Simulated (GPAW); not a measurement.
## N K ELNES/XANES of wurtzite (AlN)₁₋ₓ(ScN)ₓ at x = 0 from DFT

What does the N K edge look like in wurtzite (AlN)₁₋ₓ(ScN)ₓ at x = 0?

Main program and level: GPAW 26.7.0; X-ray absorption from dipole matrix elements to empty bands, plane-wave PAW PBE.

Most raw output is cut from this account.

## 1. Set-up

It takes space group P6_3mc (No. 186, hexagonal). The conventional cell has a = 3.112 Å, b = 3.112 Å, c = 4.982 Å, α = 90.00°, β = 90.00°, γ = 120.00°. Nearest to Al lie 4 N at 1.89 Å. N has 4 Al at 1.89 Å nearest. 16-atom wurtzite cell, 0 of 8 Al sites taken by Sc at random, lattice constants typed for the ends and interpolated (Vegard). Farther neighbours and most contacts between anions are not listed.

Structure file:

```cif
data_structure
_symmetry_space_group_name_H-M 'P 1'
_symmetry_Int_Tables_number 1
_cell_length_a 6.2240
_cell_length_b 5.3901
_cell_length_c 4.9820
_cell_angle_alpha 90.000
_cell_angle_beta 90.000
_cell_angle_gamma 90.000
_cell_volume 167.14
loop_
_atom_site_label
_atom_site_type_symbol
_atom_site_fract_x
_atom_site_fract_y
_atom_site_fract_z
_atom_site_occupancy
Al1 Al 0.00000 0.00000 0.00000 1
N2 N 0.00000 0.33333 0.11994 1
Al3 Al 0.00000 0.33333 0.50000 1
N4 N 0.00000 0.00000 0.61994 1
Al5 Al 0.25000 0.50000 0.00000 1
N6 N 0.25000 0.83333 0.11994 1
Al7 Al 0.25000 0.83333 0.50000 1
N8 N 0.25000 0.50000 0.61994 1
Al9 Al 0.50000 0.00000 0.00000 1
N10 N 0.50000 0.33333 0.11994 1
Al11 Al 0.50000 0.33333 0.50000 1
N12 N 0.50000 0.00000 0.61994 1
Al13 Al 0.75000 0.50000 0.00000 1
N14 N 0.75000 0.83333 0.11994 1
Al15 Al 0.75000 0.83333 0.50000 1
N16 N 0.75000 0.50000 0.61994 1
```

## 2. Relaxation

The cell was built by hand, so its atoms are relaxed first: near-edge features follow bond lengths closely.

relax.py reads:

```python
import numpy as np
from ase import Atoms
from ase.parallel import parprint, paropen
from gpaw import GPAW, PW, FermiDirac, Mixer, MixerDif, setup_paths
from ase.optimize import BFGS

atoms = Atoms('AlNAlNAlNAlNAlNAlNAlNAlN',
    cell=[[6.224, 0, 0],
     [0, 5.390142, 0],
     [0, 0, 4.982]],
    scaled_positions=[[0, 0, 0],
     [0, 0.333333, 0.119938],
     [0, 0.333333, 0.5],
     [0, 0, 0.619938],
     [0.25, 0.5, 0],
     [0.25, 0.833333, 0.119938],
     [0.25, 0.833333, 0.5],
     [0.25, 0.5, 0.619938],
     [0.5, 0, 0],
     [0.5, 0.333333, 0.119938],
     [0.5, 0.333333, 0.5],
     [0.5, 0, 0.619938],
     [0.75, 0.5, 0],
     [0.75, 0.833333, 0.119938],
     [0.75, 0.833333, 0.5],
     [0.75, 0.5, 0.619938]],
    pbc=True)
atoms.calc = GPAW(legacy_gpaw=True, mode=PW(500, force_complex_dtype=True), xc='PBE', setups={},
    kpts={'size': (3, 3, 4), 'gamma': True}, occupations=FermiDirac(0.08),
    charge=0, mixer=Mixer(0.1, 5, 50), maxiter=150,
    convergence={'density': 0.0001, 'eigenstates': 1e-6}, txt='relax.txt')
steps = []
opt = BFGS(atoms, logfile='-')
opt.attach(lambda: steps.append([atoms.get_potential_energy(), float(np.linalg.norm(atoms.get_forces(), axis=1).max())]))
done = opt.run(fmax=0.05, steps=30)
out = dict(done=bool(done), steps=steps, frac=atoms.get_scaled_positions().tolist())
import json
with paropen('out.json', 'w') as f:
    json.dump(out, f)
```

Command:

```bash
$ OMP_NUM_THREADS=1 mpirun -n 4 gpaw python relax.py
```

It took 16 s on 4 MPI ranks of AMD EPYC 9B45 (Zen 5), shared host; peak memory 0.27 GiB; 64 s of CPU time.

In 2 steps the energy fell by 5 meV (energies extrapolated to zero smearing) and the largest force to 0.018 eV/Å. Atom 2 (N; the text counts from 1, the script from 0) is among those that moved most, by 0.01 Å.

## 3. The field without a hole

The ground state comes first: it tells whether the system has a gap, which decides how the excited electron is treated.

scf.py reads:

```python
import numpy as np
from ase import Atoms
from ase.parallel import parprint, paropen
from gpaw import GPAW, PW, FermiDirac, Mixer, MixerDif, setup_paths
from gpaw.test import gen
setup_paths.insert(0, '.')
gen('N', name='nch1s', xcname='PBE', corehole=(1, 0, 0), write_xml=True)
from gpaw.mpi import world
world.barrier()

atoms = Atoms('AlNAlNAlNAlNAlNAlNAlNAlN',
    cell=[[6.224, 0, 0],
     [0, 5.390142, 0],
     [0, 0, 4.982]],
    scaled_positions=[[0, 0.9999669, 0.0009737],
     [0, 0.3331664, 0.1188775],
     [0, 0.3333383, 0.5009372],
     [0, 0.0000292, 0.6189926],
     [0.2499996, 0.4999702, 0.0009706],
     [0.2500186, 0.833165, 0.1188783],
     [0.2499996, 0.8333349, 0.500934],
     [0.2500187, 0.5000305, 0.6189935],
     [0.5, 0.9999765, 0.0009677],
     [0.5, 0.3331636, 0.1188783],
     [0.5, 0.3333287, 0.5009312],
     [0.5, 0.0000323, 0.6189929],
     [0.7500004, 0.4999702, 0.0009706],
     [0.7499814, 0.833165, 0.1188783],
     [0.7500004, 0.8333349, 0.500934],
     [0.7499813, 0.5000305, 0.6189935]],
    pbc=True)
atoms.calc = calc = GPAW(legacy_gpaw=True, mode=PW(500, force_complex_dtype=True), xc='PBE', setups={1: 'nch1s'},
    kpts={'size': (4, 5, 5), 'gamma': True}, occupations=FermiDirac(0.05),
    charge=0, mixer=Mixer(0.1, 5, 50), maxiter=150,
    convergence={'density': 0.0001, 'eigenstates': 1e-6}, txt='scf.txt')
energy = atoms.get_potential_energy() + calc.get_reference_energy()
ef = calc.get_fermi_level()
out = dict(energy=energy, fermi=ef, forces=atoms.get_forces().tolist())
parprint(f'all-electron energy {energy:.4f} eV, Fermi level {ef:.4f} eV')
ev = np.array([[calc.get_eigenvalues(k, s) for k in range(len(calc.get_ibz_k_points()))] for s in range(calc.get_number_of_spins())])
out['homo'], out['lumo'], out['counts'] = ev[ev < ef].max(), ev[ev > ef].min(), sorted(set((ev < ef).sum((0, 2)).tolist()))
out['filled'] = (ev[:, 0] < ef).sum(1).tolist()
import json
with paropen('out.json', 'w') as f:
    json.dump(out, f)
```

Command:

```bash
$ OMP_NUM_THREADS=1 mpirun -n 4 gpaw python scf.py
```

It took 20 s on 4 MPI ranks; peak memory 0.3 GiB; 78 s of CPU time.

The mesh shows a gap of 4.11 eV. The excited electron is kept all the same, so that all members of the series, with or without a gap, are treated alike.

## 4. Cell without a hole, the energy reference

The photon energy needs a difference of total energies, so the cell and mesh of the coming hole run are first run without a hole.

Edit scf.py of step 3 so:

```diff
@@ -32,3 +32,3 @@
 atoms.calc = calc = GPAW(legacy_gpaw=True, mode=PW(500, force_complex_dtype=True), xc='PBE', setups={1: 'nch1s'},
-    kpts={'size': (4, 5, 5), 'gamma': True}, occupations=FermiDirac(0.05),
+    kpts={'size': (3, 3, 3), 'gamma': True}, occupations=FermiDirac(0.02),
     charge=0, mixer=Mixer(0.1, 5, 50), maxiter=150,
```

The job ended after 8 s (4 MPI ranks; peak memory 0.23 GiB).

Reference energy: -64795.222 eV with the cores included.

## 5. Spectrum with XCH, N atom 2

The holes are 5.0 Å apart. In GPAW the data set carries the hole's charge, so charge=0 means a charged cell and charge=-1 a neutral one. The excited electron is kept in the cell, where it fills the lowest empty states and screens the hole. After the field has converged, empty bands are computed with the density fixed and the dipole matrix elements are summed.

The absorber has 3 Al at 1.89 Å and 1 Al at 1.90 Å (tetrahedral).

xas.py reads:

```python
import numpy as np
from ase import Atoms
from ase.parallel import parprint, paropen
from gpaw import GPAW, PW, FermiDirac, Mixer, MixerDif, setup_paths
from gpaw.test import gen
setup_paths.insert(0, '.')
gen('N', name='fch1s', xcname='PBE', corehole=(1, 0, 1), write_xml=True)
from gpaw.mpi import world
world.barrier()

atoms = Atoms('AlNAlNAlNAlNAlNAlNAlNAlN',
    cell=[[6.224, 0, 0],
     [0, 5.390142, 0],
     [0, 0, 4.982]],
    scaled_positions=[[0, 0.9999669, 0.0009737],
     [0, 0.3331664, 0.1188775],
     [0, 0.3333383, 0.5009372],
     [0, 0.0000292, 0.6189926],
     [0.2499996, 0.4999702, 0.0009706],
     [0.2500186, 0.833165, 0.1188783],
     [0.2499996, 0.8333349, 0.500934],
     [0.2500187, 0.5000305, 0.6189935],
     [0.5, 0.9999765, 0.0009677],
     [0.5, 0.3331636, 0.1188783],
     [0.5, 0.3333287, 0.5009312],
     [0.5, 0.0000323, 0.6189929],
     [0.7500004, 0.4999702, 0.0009706],
     [0.7499814, 0.833165, 0.1188783],
     [0.7500004, 0.8333349, 0.500934],
     [0.7499813, 0.5000305, 0.6189935]],
    pbc=True)
atoms.calc = calc = GPAW(legacy_gpaw=True, mode=PW(500, force_complex_dtype=True), xc='PBE', setups={1: 'fch1s'},
    kpts={'size': (3, 3, 3), 'gamma': True}, occupations=FermiDirac(0.04),
    charge=-1, mixer=Mixer(0.1, 5, 50), maxiter=150,
    convergence={'density': 0.0001, 'eigenstates': 1e-6}, txt='scf.txt')
energy = atoms.get_potential_energy() + calc.get_reference_energy()
ef = calc.get_fermi_level()
out = dict(energy=energy, fermi=ef, forces=atoms.get_forces().tolist())
parprint(f'all-electron energy {energy:.4f} eV, Fermi level {ef:.4f} eV')
ev = np.array([[calc.get_eigenvalues(k, s) for k in range(len(calc.get_ibz_k_points()))] for s in range(calc.get_number_of_spins())])
out['homo'], out['lumo'], out['counts'] = ev[ev < ef].max(), ev[ev > ef].min(), sorted(set((ev < ef).sum((0, 2)).tolist()))
out['filled'] = (ev[:, 0] < ef).sum(1).tolist()

from ase.units import Ha
from gpaw.xas import dipole_matrix_elements
nb = int(calc.get_number_of_electrons() / 2) + 87
top, nb = nb, nb + 8 + nb // 12
nscf = calc.fixed_density(kpts={'size': (4, 4, 4), 'gamma': True}, nbands=nb,
    convergence={'bands': top, 'eigenstates': 5e-3}, maxiter=60, txt='nscf.txt')
cell = atoms.cell.array
ops = [cell.T @ U.T @ np.linalg.inv(cell.T) for U in nscf.wfs.kd.symmetry.op_scc]
filled = [32]  # bands filled in the ground state, by spin
E = np.arange(-6, 30, 0.1)
fwhm = np.interp(E, [4, 25], [0.9, 3.5])
Y, X, zero, highest = 0, 0, 1e9, 1e9
for spin in range(nscf.get_number_of_spins()):
    wfs = nscf.wfs
    mine = wfs.bd.get_slice()  # this rank's bands
    A = dipole_matrix_elements(wfs.setups[1])
    eps = np.zeros((wfs.kd.nibzkpts, nb))
    d = np.zeros((3, A.shape[1], wfs.kd.nibzkpts, nb), complex)
    for kpt in wfs.kpt_u:
        if kpt.s == spin and 1 in kpt.P_ani:
            eps[kpt.k, mine] = kpt.eps_n * Ha
            d[:, :, kpt.k, mine] = (kpt.weight * wfs.nspins / 2) ** 0.5 * np.inner(A, kpt.P_ani[1])
    world.sum(eps)
    world.sum(d)
    T = np.einsum('amkn,bmkn->abkn', d, d.conj()).real
    T = sum(np.einsum('ai,ijkn,bj->abkn', R, T, R) for R in ops) / len(ops)
    empty = np.ones_like(eps, bool) & (np.arange(nb) >= filled[spin])
    zero, highest = min(zero, eps[empty].min()), min(highest, eps[:, top - 1].min())
    lines = [(eps, T, empty)] if spin == 0 else lines + [(eps, T, empty)]
for eps, T, empty in lines:
    f = np.einsum('aakn->akn', T).reshape(3, -1)
    x = eps.ravel() - zero
    w = np.interp(x, E, fwhm) / 2.35482
    g = np.exp(-0.5 * ((E[:, None] - x) / w) ** 2) / (w * (2 * np.pi) ** 0.5)
    Y = Y + (f * empty.ravel()) @ g.T
    X = X + (f * ~empty.ravel()) @ g.T
out.update(E=E.round(2).tolist(), xas=Y.tolist(), xes=X.tolist(), zero=zero, valid=highest - zero, nk=len(eps), nb=nb)
for i in range(0, len(E), 10):
    parprint(f'{E[i]:7.2f}', *(f'{v:10.3e}' for v in Y[:, i]))
import json
with paropen('out.json', 'w') as f:
    json.dump(out, f)
```

Command:

```bash
$ OMP_NUM_THREADS=1 mpirun -n 4 gpaw python xas.py
```

Run time: 40 s. Hardware: 4 MPI ranks; peak memory 0.38 GiB.

The N K spectrum, N atom 2, excited-electron core hole (neutral cell) (energy from the bottom of the conduction band, which holds the excited electron; intensity scaled to a mean of 1 over the first 20 eV; polarised curves are means over the symmetry-equivalent atoms):

```
E (eV)  isotropic  ε ⊥ c  ε ∥ c
  -2.0       0.00   0.00   0.00
  -1.5       0.00   0.00   0.00
  -1.0       0.00   0.00   0.00
  -0.5       0.00   0.00   0.00
   0.0       0.00   0.01   0.00
   0.5       0.04   0.05   0.03
   1.0       0.21   0.20   0.22
   1.5       0.78   0.73   0.90
   2.0       1.64   1.59   1.73
   2.5       1.91   1.87   1.99
   3.0       1.63   1.54   1.81
   3.5       1.38   1.37   1.39
   4.0       1.40   1.56   1.07
   4.5       1.86   2.14   1.30
   5.0       2.27   2.49   1.84
   5.5       2.01   2.03   1.98
   6.0       1.60   1.57   1.66
   6.5       1.60   1.46   1.87
   7.0       1.99   1.74   2.48
   7.5       2.04   1.82   2.48
   8.0       1.60   1.47   1.86
   8.5       1.11   1.11   1.12
   9.0       0.78   0.89   0.57
   9.5       0.62   0.76   0.34
  10.0       0.59   0.72   0.31
  10.5       0.64   0.75   0.40
  11.0       0.69   0.76   0.55
  11.5       0.68   0.68   0.67
  12.0       0.60   0.56   0.69
  12.5       0.50   0.44   0.61
  13.0       0.41   0.36   0.51
  13.5       0.38   0.35   0.46
  14.0       0.41   0.39   0.46
  14.5       0.46   0.45   0.48
  15.0       0.49   0.49   0.49
  15.5       0.51   0.50   0.51
  16.0       0.52   0.50   0.55
  16.5       0.57   0.53   0.63
  17.0       0.65   0.61   0.74
  17.5       0.76   0.73   0.84
  18.0       0.88   0.86   0.92
  18.5       0.98   0.99   0.96
  19.0       1.05   1.09   0.98
  19.5       1.10   1.15   0.99
  20.0       1.14   1.20   1.00
  20.5       1.16   1.24   1.01
  21.0       1.18   1.26   1.03
  21.5       1.17   1.24   1.04
  22.0       1.14   1.18   1.05
  22.5       1.08   1.09   1.05
  23.0       0.99   0.97   1.03
  23.5       0.90   0.85   0.99
  24.0       0.81   0.74   0.94
```

Main maxima below 23 eV (height): 2.4 eV (1.92), 5.0 eV (2.27), 7.3 eV (2.10), 11.2 eV (0.69) and 21.1 eV (1.18). A K edge sees empty p states on the absorber.

The total-energy difference is 407.25 eV. One term is added: -7.82 eV, since the hole is spin-paired here and a spin-polarised one costs that much less in the free atom (computed apart). The photon energy is then 399.43 eV. The functional leaves an error of a few eV in such absolute values.

## 6. Cell without a hole, the energy reference

The absorbing element, whose data set is made anew, changes for the next run, so it gets a reference energy of its own.

Edit scf.py of step 4 so:

```diff
@@ -6,3 +6,3 @@
 setup_paths.insert(0, '.')
-gen('N', name='nch1s', xcname='PBE', corehole=(1, 0, 0), write_xml=True)
+gen('Al', name='nch1s', xcname='PBE', corehole=(1, 0, 0), write_xml=True)
 from gpaw.mpi import world
@@ -31,3 +31,3 @@
     pbc=True)
-atoms.calc = calc = GPAW(legacy_gpaw=True, mode=PW(500, force_complex_dtype=True), xc='PBE', setups={1: 'nch1s'},
+atoms.calc = calc = GPAW(legacy_gpaw=True, mode=PW(500, force_complex_dtype=True), xc='PBE', setups={0: 'nch1s'},
     kpts={'size': (3, 3, 3), 'gamma': True}, occupations=FermiDirac(0.02),
```

Command:

```bash
$ OMP_NUM_THREADS=1 mpirun -n 4 gpaw python scf.py
```

Elapsed: 7.9 s, on 4 MPI ranks; peak memory 0.23 GiB.

Reference energy: -64795.222 eV with the cores included.

## 7. Spectrum with XCH, Al atom 1

The holes are 5.0 Å apart. The excited electron is kept in the cell, where it fills the lowest empty states and screens the hole. After the field has converged, empty bands are computed with the density fixed and the dipole matrix elements are summed.

The absorber has 3 N at 1.89 Å and 1 N at 1.90 Å (tetrahedral).

Edit xas.py of step 5 so:

```diff
@@ -6,3 +6,3 @@
 setup_paths.insert(0, '.')
-gen('N', name='fch1s', xcname='PBE', corehole=(1, 0, 1), write_xml=True)
+gen('Al', name='fch1s', xcname='PBE', corehole=(1, 0, 1), write_xml=True)
 from gpaw.mpi import world
@@ -31,3 +31,3 @@
     pbc=True)
-atoms.calc = calc = GPAW(legacy_gpaw=True, mode=PW(500, force_complex_dtype=True), xc='PBE', setups={1: 'fch1s'},
+atoms.calc = calc = GPAW(legacy_gpaw=True, mode=PW(500, force_complex_dtype=True), xc='PBE', setups={0: 'fch1s'},
     kpts={'size': (3, 3, 3), 'gamma': True}, occupations=FermiDirac(0.04),
@@ -58,3 +58,3 @@
     mine = wfs.bd.get_slice()  # this rank's bands
-    A = dipole_matrix_elements(wfs.setups[1])
+    A = dipole_matrix_elements(wfs.setups[0])
     eps = np.zeros((wfs.kd.nibzkpts, nb))
@@ -62,5 +62,5 @@
     for kpt in wfs.kpt_u:
-        if kpt.s == spin and 1 in kpt.P_ani:
+        if kpt.s == spin and 0 in kpt.P_ani:
             eps[kpt.k, mine] = kpt.eps_n * Ha
-            d[:, :, kpt.k, mine] = (kpt.weight * wfs.nspins / 2) ** 0.5 * np.inner(A, kpt.P_ani[1])
+            d[:, :, kpt.k, mine] = (kpt.weight * wfs.nspins / 2) ** 0.5 * np.inner(A, kpt.P_ani[0])
     world.sum(eps)
```

Command:

```bash
$ OMP_NUM_THREADS=1 mpirun -n 4 gpaw python xas.py
```

Wall time 40 s (4 MPI ranks); peak memory 0.38 GiB.

The Al K spectrum, Al atom 1, excited-electron core hole (neutral cell) (energy from the bottom of the conduction band, which holds the excited electron; intensity scaled to a mean of 1 over the first 20 eV; polarised curves are means over the symmetry-equivalent atoms):

| E (eV) | isotropic | ε ⊥ c | ε ∥ c |
| --- | --- | --- | --- |
| -2.0 | 0.00 | 0.00 | 0.00 |
| -1.5 | 0.00 | 0.00 | 0.00 |
| -1.0 | 0.00 | 0.00 | 0.00 |
| -0.5 | 0.00 | 0.00 | 0.00 |
| 0.0 | 0.01 | 0.01 | 0.02 |
| 0.5 | 0.17 | 0.14 | 0.24 |
| 1.0 | 0.77 | 0.71 | 0.89 |
| 1.5 | 1.55 | 1.56 | 1.51 |
| 2.0 | 1.55 | 1.58 | 1.51 |
| 2.5 | 1.04 | 0.94 | 1.24 |
| 3.0 | 0.68 | 0.56 | 0.92 |
| 3.5 | 0.56 | 0.42 | 0.85 |
| 4.0 | 0.71 | 0.48 | 1.18 |
| 4.5 | 0.98 | 0.71 | 1.51 |
| 5.0 | 1.21 | 0.98 | 1.67 |
| 5.5 | 1.39 | 1.25 | 1.67 |
| 6.0 | 1.74 | 1.89 | 1.45 |
| 6.5 | 2.24 | 2.82 | 1.09 |
| 7.0 | 2.31 | 3.05 | 0.84 |
| 7.5 | 1.76 | 2.25 | 0.76 |
| 8.0 | 1.18 | 1.38 | 0.77 |
| 8.5 | 0.95 | 0.97 | 0.90 |
| 9.0 | 0.94 | 0.82 | 1.17 |
| 9.5 | 0.99 | 0.79 | 1.39 |
| 10.0 | 1.04 | 0.84 | 1.45 |
| 10.5 | 1.06 | 0.88 | 1.42 |
| 11.0 | 1.01 | 0.84 | 1.35 |
| 11.5 | 0.91 | 0.75 | 1.21 |
| 12.0 | 0.75 | 0.64 | 0.99 |
| 12.5 | 0.61 | 0.54 | 0.75 |
| 13.0 | 0.53 | 0.49 | 0.61 |
| 13.5 | 0.54 | 0.51 | 0.59 |
| 14.0 | 0.58 | 0.55 | 0.63 |
| 14.5 | 0.61 | 0.58 | 0.67 |
| 15.0 | 0.63 | 0.60 | 0.69 |
| 15.5 | 0.67 | 0.64 | 0.73 |
| 16.0 | 0.73 | 0.71 | 0.79 |
| 16.5 | 0.84 | 0.83 | 0.87 |
| 17.0 | 0.97 | 0.98 | 0.94 |
| 17.5 | 1.07 | 1.12 | 0.97 |
| 18.0 | 1.12 | 1.21 | 0.93 |
| 18.5 | 1.10 | 1.23 | 0.85 |
| 19.0 | 1.03 | 1.16 | 0.76 |
| 19.5 | 0.92 | 1.04 | 0.68 |
| 20.0 | 0.81 | 0.90 | 0.62 |
| 20.5 | 0.70 | 0.77 | 0.57 |
| 21.0 | 0.61 | 0.66 | 0.53 |
| 21.5 | 0.54 | 0.57 | 0.48 |
| 22.0 | 0.48 | 0.50 | 0.44 |
| 22.5 | 0.44 | 0.45 | 0.42 |
| 23.0 | 0.42 | 0.42 | 0.42 |
| 23.5 | 0.42 | 0.41 | 0.44 |

Main maxima below 23 eV (height): 1.7 eV (1.67), 6.8 eV (2.37), 10.4 eV (1.06) and 18.1 eV (1.12). 

The total-energy difference is 1573.89 eV. One term is added: -13.99 eV, since the hole is spin-paired here and a spin-polarised one costs that much less in the free atom (computed apart). The photon energy is then 1559.90 eV. The tabulated edge of the element is 1559 eV. The functional leaves an error of a few eV in such absolute values.

## 8. Outcome

```
absorber and edge                               : N K, atom 2 of the ground-state input (counted from 1)
surroundings                                    : 3 Al at 1.89 Å and 1 Al at 1.90 Å (tetrahedral)
highest intensity below 16 eV                   : 5.0 eV above the zero, height 2.27
photon energy of the zero, with the added terms : 399.4 eV (raw 407.3 eV; uncertain by a few eV)
```

What this shows: The N K edge of atom 2, with 3 Al at 1.89 Å and 1 Al at 1.90 Å (tetrahedral), has its highest intensity of the first 16 eV at 5.0 eV above the zero, near 404 eV in photon energy (uncertain by a few eV), 2.3 times the mean level of the first 20 eV (Gaussian full width 0.9 eV up to 4 eV, rising linearly to 3.5 eV at 25 eV). At the N K edge of atom 2 polarisation matters most near 4.6 eV, where the curves differ by 0.9 on this scale. The holes are only 5.0 Å apart, so the shape is probably not converged with cell size; no larger cell was run here. The mesh is coarse (0.32 Å⁻¹ between points), so small maxima may be mesh ripples.

[Logs are printed without paths, hosts, clocks, repeated set-up lines and the standing remarks that a program may print on its own settings, such as how far it seeks lower states.]

[Hosts, paths, dates, database ids (printed as entryN), source tags and the programs' standing remarks are cut or masked in the printed files.]

[Lists of maxima count a maximum above −3 eV only where it reaches 4 % of the highest in the window and stands out from its surroundings by 2 % of it (1.5 % where it reaches 55 %); shoulders and weaker maxima are passed over, and of the rest the first, up to two pre-edge ones and the few strongest are named.]
